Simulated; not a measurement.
# (AlP)3(BeTe)1 [001] superlattice, started as zinc blende: phonon inputs changed

Which inputs matter for the phonons of (AlP)3(BeTe)1 [001] superlattice, started as zinc blende, and which break the run?

Method: DFT LDA, scalar-relativistic, plane waves, PAW.

The structure was built from a prototype and need not be the compound's stable phase.

In doubt: the program warns that the response may not be converged on this k-mesh, which bears on the force constants and all frequencies.

## Step 1: Starting point

It takes space group Pmm2 (No. 25, orthorhombic). The conventional cell has a = 3.844 Å, b = 3.865 Å, c = 10.995 Å, α = 90.00°, β = 90.00°, γ = 90.00°. Al has 2 P at 2.34 Å and 2 Te at 2.59 Å nearest. Nearest to Al lie 4 P at 2.34 to 2.38 Å. Nearest to Al lie 4 P at 2.35 to 2.37 Å. Nearest to Be lie 2 P at 2.16 Å and 2 Te at 2.46 Å. Nearest to P lie 4 Al at 2.34 to 2.38 Å. Nearest to P lie 4 Al at 2.34 to 2.37 Å. Farther neighbours and most contacts between anions are not listed.

## Step 2: Zone-centre response

The cell comes from relaxations at this level that are not shown. The zone centre is the only wavevector solved here; it holds the modes that light can see, as far as symmetry allows. The response to a homogeneous field gives the Born charges and the dielectric tensor, and its change with displacement the Raman tensors.

Input file input.yaml:

```yaml
crystal:
  lattice:
    - [2.7328497382, 2.7328497382, 0.0]
    - [-2.718048293, 2.718048293, 0.0]
    - [0.0, 0.0, 10.9947854851]
  atoms:
    - { symbol: Al, position: [0.0, 0.0, 0.0143639906] }
    - { symbol: Al, position: [0.5, 0.5, 0.2608289606] }
    - { symbol: Al, position: [0.0, 0.0, 0.50668509] }
    - { symbol: Be, position: [0.5, 0.5, 0.7187921629] }
    - { symbol: P, position: [0.5, 1.0, 0.1337744766] }
    - { symbol: P, position: [0.0, 0.5, 0.3801707515] }
    - { symbol: P, position: [0.5, 1.0, 0.6287922619] }
    - { symbol: Te, position: [0.0, 0.5, 0.8565923057] }
kpoints:
  mp_grid: { grid: [8, 8, 2] }
hamiltonian:
  xc: lda
scf:
  occupations: { method: fixed }
output:
  eigenvalues: true
phonons:
  method: dfpt
  dielectric: true
  rigid_motions: translations
  raman: true
```

Command:

```bash
> dft run input.yaml --threads 8 --pin off --max-ram 14336MiB --backend cpu --events-out ev --progress --plain --runs-dir out
```

Numbers of over 12 decimals in the logs are rounded to 6 here.

The program printed:

```text
Engine: dft, x86_64-unknown-linux-gnu
Pseudopotentials: kind: paw
Pseudopotential: Al, paw, valence charge 3, recommended cutoff 420 eV (normal), Al.paw
Pseudopotential: Be, paw, valence charge 2, recommended cutoff 420 eV (normal), Be.paw
Pseudopotential: P, paw, valence charge 5, recommended cutoff 420 eV (normal), P.paw
Pseudopotential: Te, paw, valence charge 16, recommended cutoff 420 eV (normal), Te.paw
Functional definition: SPW92
  exchange = slater_x
  correlation = pw_c
Crystal: 8 atoms, lattice volume = 163.339 Å³
Basis set: ecut = 420 eV, 3237 PW (Γ), exchange–correlation on 54×54×150 points (8 copies of the dense FFT grid, shifted against one another)
Bands: 29, of which v1, the nominal top of the filled ones, is band 21 counted from 1 (20 counted from 0)
Symmetry: 4 space group operations
k-points: 68 of 128 (irreducible under 1 space group operation, time reversal used)
Non-local potential: Al, projectors of the file, l = 0: 2, l = 1: 2, l = 2: 1
Non-local potential: Be, projectors of the file, l = 0: 2, l = 1: 2, l = 2: 1
Non-local potential: P, projectors of the file, l = 0: 2, l = 1: 2, l = 2: 2
Non-local potential: Te, projectors of the file, l = 0: 2, l = 1: 2, l = 2: 2, l = 3: 2
PAW form: soft (Blöchl's): semilocal exchange-correlation on the pseudo side does not see the compensation charge
PAW frozen core: Al, regenerated for the run's functional, and the local potential with it (the file was generated under x = pbe(κ = 0.804, μ = 0.219515), c = pbe(β = 0.066725))
PAW frozen core: Be, regenerated for the run's functional, and the local potential with it (the file was generated under x = pbe(κ = 0.804, μ = 0.219515), c = pbe(β = 0.066725))
PAW frozen core: P, regenerated for the run's functional, and the local potential with it (the file was generated under x = pbe(κ = 0.804, μ = 0.219515), c = pbe(β = 0.066725))
PAW frozen core: Te, regenerated for the run's functional, and the local potential with it (the file was generated under x = pbe(κ = 0.804, μ = 0.219515), c = pbe(β = 0.066725))
PAW one-centre angular grid: Al, 110 points (default); XC on 64 Gauss nodes
PAW one-centre angular grid: Be, 110 points (default); XC on 64 Gauss nodes
PAW one-centre angular grid: P, 110 points (default); XC on 64 Gauss nodes
PAW one-centre angular grid: Te, 590 points (default); XC on 64 Gauss nodes
Initial density: superposition of atomic densities (neutral atoms: chi_scale 0, normalization atom), corrected by the library's trained network
Initial wavefunctions: pseudopotential atomic-orbital guess
Functional: x = slater, c = lda
SCF iter   1: F=—  HF=-10635.862306 eV  |F-HF|=—  |Δ(HF+E_count)|=         —  Δρ=4.34e-3  dr2=4.03e-2  ethr=1.77e-3  ⟨swp⟩=6.3  Hψ=9110  notcnv=0  defer=386
preconditioner: auto → Resta (q_TF=auto, 2.176 Å⁻¹)  ε∞=4.7  [insulator: Δε(μ)=0.871 eV  Ē_g=8.528 eV  n_scr=26 (ndim 8)  ℏωp=16.4 eV  f_vac=0.000  ε∞_Penn≈4.7]
SCF iter   2: F=—  HF=-10635.853342 eV  |F-HF|=—  |Δ(HF+E_count)|=   8.96e-3  Δρ=2.29e-3  dr2=7.54e-3  ethr=9.60e-5  ⟨swp⟩=2.6  Hψ=3238  notcnv=0  defer=408
SCF iter   3: F=—  HF=-10635.851391 eV  |F-HF|=—  |Δ(HF+E_count)|=   1.95e-3  Δρ=4.82e-4  dr2=5.41e-4  ethr=1.80e-5  ⟨swp⟩=3.2  Hψ=2848  notcnv=0  defer=408
SCF iter   4: F=—  HF=-10635.851312 eV  |F-HF|=—  |Δ(HF+E_count)|=   7.93e-5  Δρ=1.08e-4  dr2=2.54e-5  ethr=1.29e-6  ⟨swp⟩=2.5  Hψ=2749  notcnv=0  defer=408
SCF iter   5: F=—  HF=-10635.851312 eV  |F-HF|=—  |Δ(HF+E_count)|=   7.58e-7  Δρ=2.75e-5  dr2=1.55e-6  ethr=6.06e-8  ⟨swp⟩=2.3  Hψ=3017  notcnv=0  defer=407
SCF iter   6: F=—  HF=-10635.851312 eV  |F-HF|=—  |Δ(HF+E_count)|=   4.32e-7  Δρ=5.92e-6  dr2=8.25e-8  ethr=3.69e-9  ⟨swp⟩=2.6  Hψ=3338  notcnv=0  defer=406
SCF iter   7: F=—  HF=-10635.851312 eV  |F-HF|=—  |Δ(HF+E_count)|=   8.58e-9  Δρ=1.22e-6  dr2=7.30e-9  ethr=1.96e-10  ⟨swp⟩=2.4  Hψ=3106  notcnv=0  defer=406
SCF iter   8: F=—  HF=-10635.851312 eV  |F-HF|=—  |Δ(HF+E_count)|=   1.40e-9  Δρ=3.36e-7  dr2=3.50e-10  ethr=1.74e-11  ⟨swp⟩=2.4  Hψ=2886  notcnv=0  defer=406
SCF iter   9: F=-10635.851312 eV  HF=-10635.851312 eV  |F-HF|=1.09e-11  |Δ(HF+E_count)|=  1.82e-11  Δρ=8.64e-8  dr2=2.50e-11  ethr=1.00e-12  ⟨swp⟩=19.4  Hψ=17556  notcnv=0
SCF 1 converged in 9 iterations: F = -10635.851312 eV  dr2 = 2.50e-11
  greatest PAW one-centre occupation: 0.999 electrons in one spin orbital (limit 2), on the Te atom at site 7 (counted from 0), in its partial waves of l = 2
DFPT response loops at Γ: preconditioner auto → Resta (q_TF=auto, 2.176 Å⁻¹)  ε∞=8.3 (no band partly filled); β = 1.00, the filter's whole step (`scf.mixing.beta` (0.50) is not read by the response loops at its default; to damp them type it under 1.00, their step now; it binds the ground state too); Broyden in place of MSR1
── the response to a field inside a basis, on 14×14×6 k-points: an SCF that follows is theirs, and a resumed run solves both again ──
Bands: 22, of which v1, the nominal top of the filled ones, is band 21 counted from 1 (20 counted from 0)
k-points: 147 of 1176 (time reversal used)
Initial density: handed on by an earlier stage of this run
Initial wavefunctions: pseudopotential atomic-orbital guess (no wavefunctions were taken with the density)
Eigensolver: Dense (147 Hₖ)
SCF iter   1: F=—  HF=-10635.829275 eV  |F-HF|=—  |Δ(HF+E_count)|=         —  Δρ=1.28e-4  dr2=9.76e-6  ethr=1.00e-1
preconditioner: auto → Resta (q_TF=auto, 2.176 Å⁻¹)  ε∞=6.3  [insulator: Δε(μ)=0.996 eV  Ē_g=7.126 eV  n_scr=26 (ndim 8)  ℏωp=16.4 eV  f_vac=0.000  ε∞_Penn≈6.3]
SCF iter   2: F=—  HF=-10635.829278 eV  |F-HF|=—  |Δ(HF+E_count)|=   2.34e-6  Δρ=7.07e-5  dr2=3.12e-6  ethr=2.32e-8
SCF iter   3: F=—  HF=-10635.829279 eV  |F-HF|=—  |Δ(HF+E_count)|=   1.22e-6  Δρ=5.08e-6  dr2=4.72e-8  ethr=7.44e-9
SCF iter   4: F=—  HF=-10635.829279 eV  |F-HF|=—  |Δ(HF+E_count)|=   4.21e-9  Δρ=1.52e-6  dr2=3.81e-9  ethr=1.12e-10
SCF iter   5: F=—  HF=-10635.829279 eV  |F-HF|=—  |Δ(HF+E_count)|=  7.60e-10  Δρ=2.96e-7  dr2=2.11e-10  ethr=9.08e-12
SCF iter   6: F=-10635.829279 eV  HF=-10635.829279 eV  |F-HF|=1.82e-12  |Δ(HF+E_count)|=  1.64e-11  Δρ=6.89e-8  dr2=1.04e-11  ethr=1.00e-12
SCF 1 converged in 6 iterations: F = -10635.829279 eV  dr2 = 1.04e-11
DFPT response loops at Γ: preconditioner auto → Resta (q_TF=auto, 2.176 Å⁻¹)  ε∞=7.8 (no band partly filled); β = 1.00, the filter's whole step (`scf.mixing.beta` (0.50) is not read by the response loops at its default; to damp them type it under 1.00, their step now; it binds the ground state too); Broyden in place of MSR1
DFPT response loops at Γ: mixed as the last ones told, above
[...]
k-point 2: bands = [... 17 lower, 4.4441, 4.9525, 5.6162, 5.8339, 7.4495, 8.5731, 8.8711, 8.9881, ... 4 higher]
  k-point 67: bands = [... 17 lower, 3.1444, 3.1877, 3.2843, 3.7163, 7.5262, 8.1521, 8.4586, 8.5135, ... 4 higher]
--- Phonons (Γ-DFPT): 16 representative perturbations + reference, on 68 of 128 k-points (Σ response iterations 51) ---
  k mesh reduced under 1 symmetry operation, with k and −k counted as one. Each operation leaves every solved perturbation unchanged. A smaller set is not considered because the run solves the response to a homogeneous field
  ASR residual: 4.976e-5 → 0.000e0 eV/Å²; symmetrization residual: 3.756e-6 eV/Å²
  ASR residual per site (eV/Å²): 8.49e-6 6.05e-6 4.45e-6 1.31e-5 1.85e-5 4.19e-5 4.98e-5 1.64e-5
  Γ frequencies (cm⁻¹): 0.00 0.00 0.00 81.34 82.60 113.84 116.07 135.59 148.17 152.89 213.81 292.64 305.60 389.87 393.35 406.65 414.09 430.02 437.18 441.52 453.72 455.52 506.03 576.15
  ε∞ (high-frequency dielectric tensor):
        8.517033     0.083332     0.000000
        0.083332     8.517033     0.000000
        0.000000     0.000000     8.883812
  ε⁰ (static dielectric tensor: ions relaxed, cell fixed):
       10.682985    -0.167292     0.000000
       -0.167292    10.682985    -0.000000
        0.000000    -0.000000    10.990131
  ε⁰ − ε∞ (ionic part):
        2.165952    -0.250623     0.000000
       -0.250623     2.165952    -0.000000
        0.000000    -0.000000     2.106318
  softest optical mode at Γ: 81.34 cm⁻¹; the repairs (sum rule, projections) moved no ω² at Γ by more than (1.79 cm⁻¹)²
  Born effective charges Z* (e; rows j = field, columns β = displacement):
    site 0:
         2.14381    0.05436   -0.00000
         0.05436    2.14381    0.00000
        -0.00000    0.00000    2.30191
    site 1:
         2.24530   -0.05014   -0.00000
        -0.05014    2.24530   -0.00000
        -0.00000    0.00000    2.27507
    site 2:
         2.27623   -0.00746    0.00000
        -0.00746    2.27623   -0.00000
        -0.00000    0.00000    2.30208
    site 3:
         1.36578    0.05273    0.00000
         0.05273    1.36578    0.00000
         0.00000    0.00000    1.41616
    site 4:
        -2.27430    0.01681    0.00000
         0.01681   -2.27430    0.00000
        -0.00000   -0.00000   -2.26776
    site 5:
        -2.24354    0.02464   -0.00000
         0.02464   -2.24354   -0.00000
         0.00000   -0.00000   -2.30371
    site 6:
        -2.25831   -0.14116    0.00000
        -0.14116   -2.25831    0.00000
         0.00000   -0.00000   -2.00693
    site 7:
        -1.25497    0.05022   -0.00000
         0.05022   -1.25497    0.00000
        -0.00000    0.00000   -1.71681
  Z* charge neutrality: 1.808e-3 e pre-enforcement
  solved inside a basis spanned on kpoints, on 14×14×6 k-points: ε∞ is read to err by 3.9e-2, Z* by 1.8e-2 e (field_mesh: kpoints solves on kpoints); Z* is corrected for what the basis lacks
  Raman tensors (in the event stream and the table raman_tensors.tsv): an entry may err by 2.3e0 Å², one of the second-order susceptibility by 3.7e0 pm/V (basis, points and sum rule); their sum over the sites missed zero by 8.557e-4 Å² ahead of its enforcement
  optical modes at Γ without the LO–TO term, one row a degenerate level:
      ω (cm⁻¹)  modes    IR ((D/Å)²/amu)  static Raman (Å⁴/amu)  depolarisation
         81.34      1             0.0023                72.6237           0.750
         82.60      1             0.0508                30.2152           0.750
        113.84      1             0.0008                 4.5562           0.750
        116.07      1             0.0626                 1.6130           0.750
        135.59      1             0.0033                 4.6921           0.750
        148.17      1             0.3570                 2.8251           0.750
        152.89      1             0.0800               142.1025           0.006
        213.81      1             0.0179                 5.5168           0.539
        292.64      1             2.2420                10.2684           0.750
        305.60      1             0.1422               308.7689           0.005
        389.87      1             0.1330                 5.4118           0.750
        393.35      1             0.9863                 1.6918           0.750
        406.65      1            16.2946                44.9421           0.750
        414.09      1             8.4325                73.9334           0.559
        430.02      1             3.7015               338.2856           0.750
        437.18      1             0.0329                19.4909           0.750
        441.52      1            18.0708               229.4793           0.197
        453.72      1             1.6981               536.8042           0.039
        455.52      1            25.9447               211.9644           0.750
        506.03      1             1.4970                58.0215           0.431
        576.15      1             8.5065               109.4687           0.750
  optical modes at Γ + LO–TO along q̂ = [1.0000, 0.0000, 0.0000]:
      ω (cm⁻¹)  modes    IR ((D/Å)²/amu)  static Raman (Å⁴/amu)  depolarisation
         81.34      1             0.0020                72.3560           0.750
         82.79      1             0.0397                29.5097           0.750
        113.85      1             0.0007                 4.5243           0.750
        116.24      1             0.0486                 1.7190           0.750
        135.60      1             0.0028                 4.6266           0.750
        148.90      1             0.2889                 3.4986           0.750
        152.89      1             0.0800               142.1025           0.006
        213.81      1             0.0179                 5.5168           0.539
        294.75      1             1.7039                12.7929           0.750
        305.60      1             0.1422               308.7689           0.005
        389.92      1             0.1201                 4.7963           0.750
        393.71      1             0.3126                 3.3789           0.750
        414.09      1             8.4325                73.9334           0.559
        415.25      1            17.3875                92.2036           0.750
        432.38      1             0.8755               233.3459           0.750
        437.20      1             0.0100                17.3619           0.750
        441.52      1            18.0708               229.4793           0.197
        453.72      1             1.6981               536.8042           0.039
        482.20      1            26.8061               503.7670           0.750
[...]
optical modes at Γ + LO–TO along q̂ = [0.0000, 1.0000, 0.0000]:
      ω (cm⁻¹)  modes    IR ((D/Å)²/amu)  static Raman (Å⁴/amu)  depolarisation
[...]
optical modes at Γ + LO–TO along q̂ = [0.0000, 0.0000, 1.0000]:
      ω (cm⁻¹)  modes    IR ((D/Å)²/amu)  static Raman (Å⁴/amu)  depolarisation
[...]
305.83      1             0.0672               316.8758           0.006
        389.87      1             0.1330                 5.4118           0.750
        393.35      1             0.9863                 1.6918           0.750
        406.65      1            16.2946                44.9421           0.750
        419.95      1             1.1341               128.5506           0.181
        430.02      1             3.7015               338.2856           0.750
        437.18      1             0.0329                19.4909           0.750
        452.39      1             0.3393               293.3503           0.043
        455.52      1            25.9447               211.9644           0.750
        479.29      1            20.4987               495.4371           0.277
        511.23      1             7.8387               265.2558           0.422
        576.15      1             8.5065               109.4687           0.750
[key lines of the parts left out:]
SCF converged after 9 iterations
Free energy (F): -10635.851312 eV
Fermi energy:    5.887010 eV
```

It took 7.8 min on 8 threads of Intel Xeon Platinum 8375C at 2.90GHz (Ice Lake), shared host; peak memory 4.1 GiB; 56 min of CPU time.

The column dr2 measures how far the density is from self-consistency, as an energy; F and HF (Harris–Foulkes) agree once it is small.

A gap read on the k-mesh alone can miss the band edges.

This step gave:

| Property | Result |
| --- | --- |
| gap on the k-mesh | 0.8668 eV |
| volume per atom | 20.42 Å³ |
| sum-rule residual before enforcement | 4.98e-5 eV/Å² |
| miss of the charge sum rule | 0.001808 e |
| estimated error of the dielectric tensor | 0.03936 |
| estimated error of the Born charges | 0.01774 e |
| point group | mm2 |
| highest optical mode at the zone centre (no LO-TO term) | 576.1 cm⁻¹ |
| lowest optical zone-centre mode | 81.34 cm⁻¹ |
| mean high-frequency dielectric constant | 8.639 |
| largest Born charge (third of the trace) | 2.285 e |
| mean static dielectric constant | 10.79 |
| top of the zone-centre spectrum with the field | 583.7 cm⁻¹ |

Without the LO-TO term. Patterns of degenerate modes are one choice out of their space. The modes at Γ (shares of kinetic energy by element, %):

```csv
mode,frequency (cm⁻¹),symmetry,Al %,Be %,P %,Te %
1,0.0,acoustic,26,3,30,41
2,0.0,acoustic,26,3,30,41
3,0.0,acoustic,26,3,30,41
4,81.3,B2,24,3,25,48
5,82.6,B1,31,1,27,41
6,113.8,B2,49,0,47,4
7,116.1,B1,44,3,53,0
8,135.6,B2,51,0,47,2
9,148.2,B1,16,16,67,1
10,152.9,A1,24,0,28,48
11,213.8,A1,31,5,63,2
12,292.6,B1,83,0,1,17
13,305.6,A1,16,3,74,6
14,389.9,B2,17,70,9,4
15,393.4,B1,49,0,51,0
16,406.6,B1,52,0,48,0
17,414.1,A1,81,0,18,1
18,430.0,B2,36,19,44,1
19,437.2,B2,49,0,51,0
20,441.5,A1,54,9,36,0
21,453.7,A1,62,2,36,1
22,455.5,B2,49,5,45,0
23,506.0,A1,6,78,15,0
24,576.1,B1,0,77,23,0
```

Displacements in mode 4 (81.3 cm⁻¹), the largest set to 1:
```
Al1 -0.98 -0.98  0.00
Al2 -0.93 -0.93  0.00
Al3 -0.30 -0.30  0.00
Be4  0.84  0.84  0.00
P5  -1.00 -1.00  0.00
P6  -0.87 -0.87  0.00
P7  -0.18 -0.18  0.00
Te8  0.90  0.90  0.00
```

Displacements in mode 17 (414.1 cm⁻¹), the largest set to 1:
```
Al1  0.00  0.00  1.00
Al2  0.00  0.00 -0.50
Al3  0.00  0.00  0.77
Be4  0.00  0.00  0.03
P5   0.00  0.00 -0.35
P6   0.00  0.00  0.05
P7   0.00  0.00 -0.49
Te8  0.00  0.00 -0.08
```

Before it was imposed, the acoustic sum rule was missed by 5.0e-5 eV/Å² and the charge sum rule by 0.0018 e. Small misses are needed for a sound result but don't prove that mesh and cutoff are converged. The lowest optical mode is real, 81.3 cm⁻¹.

The log warns of the k mesh: “the force constants stand on the 8×8×2 k-mesh, whose period is 10.48 times the interband length at k = (0.0000, 0.0000, 0.0000), direct gap 1.257 eV, under 14: take them and everything formed from them as unconverged”.

(Continued in part 2 of 2.)

[Logs are printed without paths, hosts, clocks, repeated set-up lines and the standing remarks that a program may print on its own settings, such as how far it seeks lower states.]

[Hosts, paths, dates, database ids (printed as entryN), source tags and the programs' standing remarks are cut or masked in the printed files.]
